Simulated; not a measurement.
Records of electronic-structure calculations.

### Be2N (built on the sites of a database entry of Ba2N): from the cell to its phonons

Symmetry: R-3m, No. 166, trigonal system. The conventional cell has a = 2.648 Å, b = 2.648 Å, c = 12.073 Å, α = 90.00°, β = 90.00°, γ = 120.00°. Nearest to Be lie 3 N at 1.72 Å. Nearest to N lie 6 Be at 1.72 Å. Farther neighbours and most contacts between anions are not listed.

* method: DFT PBEsol, scalar-relativistic, plane waves, PseudoDojo norm-conserving pseudopotentials
* program: unnamed code
* settings of one run: cutoff 1197.3 eV, 18×18×18 k-mesh, Methfessel-Paxton occupations, smearing width 0.15 eV
* cost: 4 runs, 5.4 min in all on 4 threads of Arm Neoverse V2, shared host (the runs of this entry)
* notes: The structure was built from a prototype and need not be the compound’s stable phase. With no gap, or one that is small against the smearing, the frequencies hang on the k mesh and the smearing, most of all near Kohn anomalies. The phonon runs are without spin polarisation, although the cell has an odd electron count. The starting cell was built on a prototype and not taken from a measurement, so the phase need not exist. These are harmonic frequencies at zero temperature: anharmonic shifts, linewidths and thermal expansion are left out.
* space group after relaxation (within 0.01 Å): R-3m
* volume per atom: 8.15 Å³
* electronic character: no gap on this mesh
* highest optical mode at the zone centre (no LO-TO term): 780 cm⁻¹
* lowest optical zone-centre mode: 528 cm⁻¹
* imaginary modes at Γ (the only wavevector solved): none

The structure is stable against zone-centre distortions, since no mode there is imaginary; other wavevectors were not solved, so zone-boundary instabilities are untested. The optical modes at Γ span 528 to 780 cm⁻¹.

[Hosts, paths, dates, database ids (printed as entryN), source tags and the programs' standing remarks are cut or masked in the printed files.]
